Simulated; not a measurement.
# GeH5CI3N2 (CH(NH2)2GeI3): band gap by G0W0 on PBE

Wanted: the gap of GeH5CI3N2 (CH(NH2)2GeI3) with a many-body correction, and the time that it takes.

Method: PBE, then G0W0 on it, plane waves, PAW.

The structure was built from a prototype and need not be the compound's stable phase.

## 1. Starting point

The cell holds 12 atoms: 1 C, 5 H, 2 N, 1 Ge and 3 I. Cell: a = 6.150 Å, b = 6.150 Å, c = 6.150 Å, α = 90.0°, β = 90.0°, γ = 90.0°. It derives from C1Ge1H5I3N2.

The start is a generated structure, not a measured one. At the settings of the band run the largest force is still 0.05 eV/Å. Spin-orbit coupling is left out unless a step names it.

## 2. Relaxing the structure

The structure is relaxed first.

This step: DFT, PBE-D3(BJ), plane waves, PAW; PAW set soft_1.

The input, input.yaml:

```yaml
crystal:
  lattice:
    - [6.1500415, 0.0, 0.0]
    - [0.0, 6.1500415, 0.0]
    - [0.0, 0.0, 6.1500415]
  atoms:
    - { symbol: C, position: [0.0049642077, 0.9331173633, 0.0128801066] }
    - { symbol: H, position: [0.0178475088, 0.7595409966, 0.0463070498] }
    - { symbol: "N", position: [0.8099405732, 0.0136294344, 0.988841997] }
    - { symbol: "N", position: [0.1858043916, 0.0436985399, 0.0001179116] }
    - { symbol: H, position: [0.6769942967, 0.9164911666, 0.0012222692] }
    - { symbol: H, position: [0.3315157737, 0.9688528847, 0.0208579135] }
    - { symbol: H, position: [0.7866621168, 0.1735589938, 0.9575281859] }
    - { symbol: H, position: [0.1852073726, 0.2054426143, 0.9694845436] }
    - { symbol: Ge, position: [0.5, 0.5, 0.5] }
    - { symbol: I, position: [0.5, 0.5, 0.0] }
    - { symbol: I, position: [0.5, 0.0, 0.5] }
    - { symbol: I, position: [0.0, 0.5, 0.5] }
kpoints:
  mp_grid: { grid: [4, 4, 4] }
hamiltonian:
  xc: pbe
  dispersion: d3bj
  pseudopotentials: { kind: paw, paw: { folder: soft_1 } }
scf:
  occupations: { method: fermi_dirac, width: 0.02 }
relax:
  f_tol: 0.02
  max_steps: 100
  cell: {}
```

The run is started by

```console
> dft run input.yaml --threads 2 --pin off --max-ram 92160MiB --backend cuda --events-out ev --progress --plain --runs-dir out --devices 1 --max-vram 13GiB
```

Numbers of over 12 decimals in the logs are rounded to 6 here.

The log of the run:

```text
GPUs: using 1 of 1 available (devices: 1).
Engine: dft, x86_64-unknown-linux-gnu
Pseudopotentials: kind: paw
Pseudopotential: C, paw, valence charge 4, recommended cutoff 420 eV (normal), soft_1/C.paw
Pseudopotential: H, paw, valence charge 1, recommended cutoff 420 eV (normal), soft_1/H.paw
Pseudopotential: N, paw, valence charge 5, recommended cutoff 420 eV (normal), soft_1/N.paw
Pseudopotential: Ge, paw, valence charge 14, recommended cutoff 420 eV (normal), soft_1/Ge.paw
Pseudopotential: I, paw, valence charge 17, recommended cutoff 420 eV (normal), soft_1/I.paw
Functional definition: PBE
  parameter kappa = 0.804
  parameter beta = 0.066725
  exchange = pbe_x(kappa = kappa, mu = beta*pi^2/3)
  correlation = pbe_c(beta = beta)
device memory: the entry about to start is reckoned to put 2.9 GiB on a device that reports 53.5 GiB free (of which the cap on the GPU budget leaves the run 13.0 GiB)
GPU FFT provider: cuFFT
GPU libraries: cuBLAS 13.8.2, cuFFT 12.4.0, cuSOLVER 12.3.4
Crystal: 12 atoms, lattice volume = 232.613 Å³
Basis set: ecut = 420 eV, 4553 PW (Γ), exchange–correlation on 90×90×90 points (8 copies of the dense FFT grid, shifted against one another)
Bands: 54, of which v1, the nominal top of the filled ones, is band 42 counted from 1 (41 counted from 0)
Symmetry: 1 space group operations
Space group: P1 (ITA 1), of the structure as read, at distance tolerance 6.2e-5 Å
k-points: 36 of 64 (time reversal used)
Non-local potential: C, projectors of the file, l = 0: 2, l = 1: 2, l = 2: 1
Non-local potential: H, projectors of the file, l = 0: 2, l = 1: 1
Non-local potential: N, projectors of the file, l = 0: 2, l = 1: 2, l = 2: 1
Non-local potential: Ge, projectors of the file, l = 0: 2, l = 1: 2, l = 2: 3, l = 3: 1
Non-local potential: I, projectors of the file, l = 0: 2, l = 1: 2, l = 2: 2, l = 3: 1
PAW form: soft (Blöchl's): semilocal exchange-correlation on the pseudo side does not see the compensation charge
PAW one-centre angular grid: C, 110 points (default); XC on 64 Gauss nodes
PAW one-centre angular grid: H, 110 points (default); XC on 64 Gauss nodes
PAW one-centre angular grid: N, 110 points (default); XC on 64 Gauss nodes
PAW one-centre angular grid: Ge, 590 points (default); XC on 64 Gauss nodes
PAW one-centre angular grid: I, 590 points (default); XC on 64 Gauss nodes
Initial density: superposition of atomic densities (chi_scale 0.1, normalization cell), built separately for each of the 2 bonded fragments (scf.initial_density.interfragment_charge_transfer: auto; true builds it for the cell as a whole; a typed value also counts as a typed key of the start: scf.initial_density.chi_scale says what that changes, if anything)
Initial wavefunctions: pseudopotential atomic-orbital guess
GPU buffer pool allocated for 91125 grid points (all kernels)
GPU transforms: local potential and band sums: pruned to the plane-wave sphere, on 45×45×45
Functional: x = pbe(κ = 0.804, μ = 0.219515), c = pbe(β = 0.066725)
SCF iter   1: F=—  HF=-27939.598119 eV  |F-HF|=—  |Δ(HF+E_count)|=         —  Δρ=6.64e-2  dr2=8.78e0  ethr=3.10e-3  ⟨swp⟩=7.0  Hψ=8249  notcnv=0  defer=34
preconditioner: auto → Resta (q_TF=auto, 2.302 Å⁻¹)  ε∞=2.9  [insulator: Δε(μ)=0.409 eV  Ē_g=11.113 eV  σ=0.020 eV  W_gap=1.00  n_scr=56 (ndim 8)  ℏωp=15.4 eV  f_vac=0.074  D(μ)=0.00/eV (n_scr^D=0)  ε∞_Penn≈2.9]
SCF iter   2: F=—  HF=-27937.253452 eV  |F-HF|=—  |Δ(HF+E_count)|=    2.34e0  Δρ=2.93e-2  dr2=1.24e0  ethr=3.10e-3  ⟨swp⟩=3.1  Hψ=3780  notcnv=0  defer=235
SCF iter   3: F=—  HF=-27936.997755 eV  |F-HF|=—  |Δ(HF+E_count)|=   2.56e-1  Δρ=1.06e-2  dr2=2.02e-1  ethr=1.48e-3  ⟨swp⟩=2.2  Hψ=3054  notcnv=0  defer=240
SCF iter   4: F=—  HF=-27936.978525 eV  |F-HF|=—  |Δ(HF+E_count)|=   1.92e-2  Δρ=2.33e-3  dr2=1.44e-2  ethr=2.40e-4  ⟨swp⟩=2.8  Hψ=2990  notcnv=0  defer=243
SCF iter   5: F=—  HF=-27936.984145 eV  |F-HF|=—  |Δ(HF+E_count)|=   5.62e-3  Δρ=7.90e-4  dr2=1.86e-3  ethr=1.72e-5  ⟨swp⟩=2.1  Hψ=2684  notcnv=0  defer=243
SCF iter   6: F=—  HF=-27936.986005 eV  |F-HF|=—  |Δ(HF+E_count)|=   1.86e-3  Δρ=2.17e-4  dr2=1.25e-4  ethr=2.21e-6  ⟨swp⟩=2.2  Hψ=2940  notcnv=0  defer=242
SCF iter   7: F=—  HF=-27936.985919 eV  |F-HF|=—  |Δ(HF+E_count)|=   8.60e-5  Δρ=7.71e-5  dr2=1.63e-5  ethr=1.49e-7  ⟨swp⟩=2.1  Hψ=2964  notcnv=0  defer=240
SCF iter   8: F=—  HF=-27936.986109 eV  |F-HF|=—  |Δ(HF+E_count)|=   1.90e-4  Δρ=2.89e-5  dr2=2.49e-6  ethr=1.94e-8  ⟨swp⟩=2.0  Hψ=2687  notcnv=0  defer=240
SCF iter   9: F=—  HF=-27936.986111 eV  |F-HF|=—  |Δ(HF+E_count)|=   1.94e-6  Δρ=1.89e-5  dr2=8.81e-7  ethr=2.97e-9  ⟨swp⟩=2.0  Hψ=2676  notcnv=0  defer=240
SCF iter  10: F=-27936.986111 eV  HF=-27936.986111 eV  |F-HF|=1.16e-7  |Δ(HF+E_count)|=   8.87e-8  Δρ=3.72e-6  dr2=5.36e-8  ethr=1.19e-10  ⟨swp⟩=4.0  Hψ=7462  notcnv=0
SCF 1 converged in 10 iterations: F = -27936.986111 eV  dr2 = 5.36e-8
  greatest PAW one-centre occupation: 0.999 electrons in one spin orbital (limit 2), on the I atom at site 10 (counted from 0), in its partial waves of l = 2
[...]
relax step  51: F+E_penalty+E_count = -27937.48436885 eV  Δ(F+E_penalty+E_count) = -1.164e-3 eV  max|allowed force component| = 5.771e-2 eV/Å  Δτ_max = 0.0731 Å  P = -0.155 GPa  Ω = 238.797 Å³  energy of the carried Pulay correction = -1.176e-3 eV  (7 SCF iters, dr2 threshold 4.05e-8 eV, accepted)
relax step  52: F+E_penalty+E_count = -27937.47949196 eV  Δ(F+E_penalty+E_count) = +4.877e-3 eV  max|allowed force component| = 2.273e-1 eV/Å  Δτ_max = 0.1121 Å  P = +0.200 GPa  Ω = 239.684 Å³  energy of the carried Pulay correction = -1.705e-3 eV  (7 SCF iters, dr2 threshold 2.08e-7 eV, rejected (line search))
relax step  53: F+E_penalty+E_count = -27937.48526261 eV  Δ(F+E_penalty+E_count) = -8.938e-4 eV  max|allowed force component| = 2.979e-2 eV/Å  Δτ_max = 0.0332 Å  P = +0.018 GPa  Ω = 238.173 Å³  energy of the carried Pulay correction = -7.383e-4 eV  (10 SCF iters, accepted)
relax step  54: F+E_penalty+E_count = -27937.48577019 eV  Δ(F+E_penalty+E_count) = -5.076e-4 eV  max|allowed force component| = 2.868e-2 eV/Å  Δτ_max = 0.0379 Å  P = -0.025 GPa  Ω = 237.823 Å³  energy of the carried Pulay correction = -4.984e-4 eV  (7 SCF iters, dr2 threshold 5.55e-8 eV, accepted)
relax step  55: F+E_penalty+E_count = -27937.48585907 eV  Δ(F+E_penalty+E_count) = -8.888e-5 eV  max|allowed force component| = 2.404e-2 eV/Å  Δτ_max = 0.0151 Å  P = -0.016 GPa  Ω = 237.846 Å³  energy of the carried Pulay correction = -5.138e-4 eV  (6 SCF iters, dr2 threshold 5.14e-8 eV, accepted)
relax step  56: F+E_penalty+E_count = -27937.48586173 eV  Δ(F+E_penalty+E_count) = -2.665e-6 eV  max|allowed force component| = 5.622e-3 eV/Å  Δτ_max = 0.0049 Å  P = -0.009 GPa  Ω = 237.942 Å³  energy of the carried Pulay correction = -5.850e-4 eV  (5 SCF iters, dr2 threshold 3.61e-8 eV, accepted)
relax step  57: F+E_penalty+E_count = -27937.48692539 eV  Δ(F+E_penalty+E_count) = -1.064e-3 eV  max|allowed force component| = 5.665e-3 eV/Å  Δτ_max = 0.0000 Å  P = -0.008 GPa  Ω = 237.942 Å³  stress off target by 3.56e-2 GPa  SCF on the basis re-selected at this cell (its energy is not comparable with the rows above)  (7 SCF iters)
basis re-selected at this cell: Δ(F+E_penalty+E_count) = -1.064e-3 eV, ΔP = +0.001 GPa vs the last step (what re-selecting the basis moved, of the pressure what is left beyond the Pulay correction that the steps carried, after the strain that the cell walked since its last selection, with what the two solves' SCF thresholds leave and, on support functions, any second-order correction that the steps lacked; it is no m [...]
SCF converged after 7 iterations
Free energy (F): -27937.486925 eV
Harris-Foulkes:  -27937.486925 eV  (|F-HF|=4.37e-11)
Internal energy: -27937.486925 eV  (E = F + TS)
E sigma→0 (E₀):  -27937.486925 eV
Fermi energy:    4.273526 eV
--- Per-component energies (eV) ---
  E_band       = -1575.251993
  E_kinetic    = 982.182382
  E_local      = -10863.014618  (includes V_loc(G=0)·N_el)
  E_nonlocal   = 654.533255
  E_hartree    = 4813.517469
  E_xc         = -602.009140
  E_vxc        = -658.405216  (∫ρ·V_xc dr)
  E_paw        = -16717.724004  (= ΣΔE_a)
  E_vpaw       = -1317.572239  (= ΣTr[D̂ρ^β])
  E_aug_tail   = -0.010719  (compensation charges beyond the density's cutoff)
  E_ewald      = -6203.449161
  E_disp       = -1.512390  (pairwise vdW)
  E_smearing   = -0.000000  (= −TS)
  E_closure    = -0.000000  (closes the sum)
  Σ components = -27937.486925   (vs F -27937.486925, Δ=0.00e0)
--- Forces (eV/Å), atoms counted from 1 ---
  atom   1  C     -0.00226257     0.00036579    -0.00068920
  atom   2  H      0.00251317     0.00075431     0.00077766
  atom   3  N      0.00263253    -0.00067709     0.00421196
  atom   4  N      0.00091832     0.00331414    -0.00318231
  atom   5  H      0.00479257    -0.00115746     0.00394112
  atom   6  H     -0.00465314     0.00248625    -0.00465876
  atom   7  H     -0.00184096    -0.00063870    -0.00133859
  atom   8  H     -0.00566527    -0.00380466    -0.00162157
  atom   9  Ge     0.00027657    -0.00117713    -0.00074917
  atom  10  I      0.00201696    -0.00105586    -0.00043513
  atom  11  I      0.00120019    -0.00079074     0.00353156
  atom  12  I      0.00007205     0.00238220     0.00021266
  max |Σ_I F_I| component: 1.06e-6 eV/Å
--- Stress (GPa, compression-positive) ---
       -0.006953      -0.012732      -0.015685
       -0.012742       0.004110      -0.007184
       -0.015677      -0.007176      -0.021143
  P = ⅓ Tr σ = -0.0080 GPa (-0.080 kbar)
--- Band table (eV; the first three rows and the last of 36) ---
  k-point 0: bands = [... 38 lower, 2.2234, 2.4260, 2.5651, 2.6699, 6.4919, 6.8284, 7.5660, 7.6973, ... 8 higher]
  k-point 1: bands = [... 38 lower, 2.1988, 2.3082, 2.4831, 2.5520, 6.5213, 6.7528, 7.3648, 7.9597, ... 8 higher]
  k-point 2: bands = [... 38 lower, 2.0223, 2.1360, 2.4990, 2.8468, 5.9749, 6.5471, 7.3064, 8.1397, ... 8 higher]
  k-point 35: bands = [... 38 lower, 2.6058, 2.8506, 2.8823, 3.4846, 5.0625, 5.3958, 5.6285, 6.5991, ... 8 higher]
--- Relaxed structure (55 steps of the walk, 46 accepted, 2 SCFs on fresh bases) ---
  F+E_penalty+E_count = -27937.48692539 eV   max|allowed force component| = 5.665e-3 eV/Å   (the final SCF, on the basis selected at the relaxed cell)
  cell:  # Å, volume = 237.9424 Å³
    - [6.242614, -0.344328, 0.434783]
    - [-0.344328, 6.240245, -0.280955]
    - [0.434783, -0.280955, 6.167609]
  atoms:
    - { symbol: C, position: [-0.049281, 0.952630, 0.00357823] }
    - { symbol: H, position: [-0.170269, 0.812487, 0.014498] }
    - { symbol: N, position: [0.928247, 0.096839, 0.869699] }
    - { symbol: N, position: [0.107812, -0.034741, 0.124783] }
    - { symbol: H, position: [0.805439, 1.071970, -0.225610] }
    - { symbol: H, position: [0.110354, 0.848562, 0.229184] }
    - { symbol: H, position: [1.034890, 0.231555, 0.849516] }
    - { symbol: H, position: [0.226800, 0.091486, 1.121637] }
    - { symbol: Ge, position: [0.545236, 0.442575, 0.533409] }
    - { symbol: I, position: [0.458041, 0.482449, -0.015704] }
    - { symbol: I, position: [0.512366, -0.00203231, 0.497328] }
    - { symbol: I, position: [-0.010700, 0.520553, 0.494920] }
```

Wall time 4.1 min (1 × NVIDIA H100 80GB HBM3 (shared by 6 runs) with 2 threads of AMD EPYC 7R13 (Zen 3), shared host); peak memory 1 GiB; 7 min of CPU time.

Step by step (22 of 57):

| step | energy less that of the first step (eV) | largest force component (eV/Å) | pressure (GPa) | volume (Å³) |
| --- | --- | --- | --- | --- |
| 1 | 0.0000 | 0.7376 | -0.38 | 232.61 |
| 4 | -0.1287 | 0.2476 | 0.07 | 224.19 |
| 6 | -0.1880 | 0.2286 | 0.09 | 227.26 |
| 9 | -0.3092 | 0.4309 | -0.08 | 238.80 |
| 12 | -0.3487 | 0.4553 | -0.17 | 242.63 |
| 14 | -0.3781 | 0.0699 | -0.07 | 240.35 |
| 17 | -0.4227 | 0.1894 | 0.21 | 239.76 |
| 20 | -0.4391 | 0.1116 | 0.01 | 238.92 |
| 22 | -0.4477 | 0.2245 | -0.31 | 237.45 |
| 25 | -0.4573 | 0.2042 | -0.36 | 237.10 |
| 28 | -0.4567 | 0.2868 | -0.65 | 236.42 |
| 30 | -0.4669 | 0.0880 | -0.17 | 237.33 |
| 33 | -0.4687 | 0.1329 | -0.33 | 236.85 |
| 36 | -0.4721 | 0.0189 | -0.05 | 237.07 |
| 38 | -0.4733 | 0.0448 | -0.09 | 236.89 |
| 41 | -0.4745 | 0.0161 | 0.03 | 236.90 |
| 44 | -0.4754 | 0.0148 | -0.02 | 236.81 |
| 46 | -0.4756 | 0.0154 | -0.02 | 236.82 |
| 49* | -0.4955 | 0.0162 | 0.08 | 236.82 |
| 52 | -0.4934 | 0.2273 | 0.20 | 239.68 |
| 54 | -0.4997 | 0.0287 | -0.02 | 237.82 |
| 57* | -0.5008 | 0.0057 | -0.01 | 237.94 |

Relaxation steps marked * repeat the geometry before them on a plane-wave basis chosen anew for their cell, so energy and pressure can jump there. Other such steps can lie between the rows shown. Relaxation steps 9, 12, 19, 28, 33, 40, 45, 47 and 1 more were tried and not accepted.

| cell as run | before | after | change |
| --- | --- | --- | --- |
| a (Å) | 6.150 | 6.267 | +1.9 % |
| b (Å) | 6.150 | 6.256 | +1.7 % |
| c (Å) | 6.150 | 6.189 | +0.6 % |
| α (°) | 90.00 | 95.39 | +6.0 % |
| β (°) | 90.00 | 81.86 | -9.0 % |
| γ (°) | 90.00 | 96.47 | +7.2 % |
| volume (Å³/atom) | 19.38 | 19.83 | +2.3 % |

The atoms that moved most (Å, as changes of fractional coordinates times the final cell):

| atom | dx | dy | dz | length |
| --- | --- | --- | --- | --- |
| H6 | -1.249 | -0.733 | 1.223 | 1.895 |
| H5 | 0.650 | 0.990 | -1.387 | 1.823 |
| H7 | 1.483 | 0.307 | -0.575 | 1.619 |
| H2 | -1.206 | 0.404 | -0.293 | 1.306 |
| H8 | 0.365 | -0.768 | 0.989 | 1.304 |
| N3 | 0.658 | 0.512 | -0.707 | 1.093 |
| N4 | -0.406 | -0.498 | 0.757 | 0.993 |
| Ge9 | 0.317 | -0.383 | 0.242 | 0.553 |

The program's warnings for this run: band table not solved further.

(Continued in part 2 of 3.)

[Paths, hosts, dates, memory and timing lines, banners, echoed tables and standing remarks are left out of the program output.]

[Logs are printed without paths, hosts, clocks, repeated set-up lines and the standing remarks that a program may print on its own settings, such as how far it seeks lower states.]

[Runs of the session that timed out or met a known fault of the program may be left out.]

[Cells called generated may have been cut or substituted from an entry of the Crystallography Open Database or the Materials Project.]

[Hosts, paths, dates, database ids (printed as entryN), source tags and the programs' standing remarks are cut or masked in the printed files.]

[Where an RPA ε∞ is given, it is that of the G0W0 mesh and is not shown converged in it. Names of k-points follow the symmetry that the program found, which can be lower than the space group named. Band edges on a path are those of the sampled points; other points can move an edge, and change direct to indirect where valleys lie close.]

[Hybrid gaps are those of their k-mesh and are not shown converged in it.]
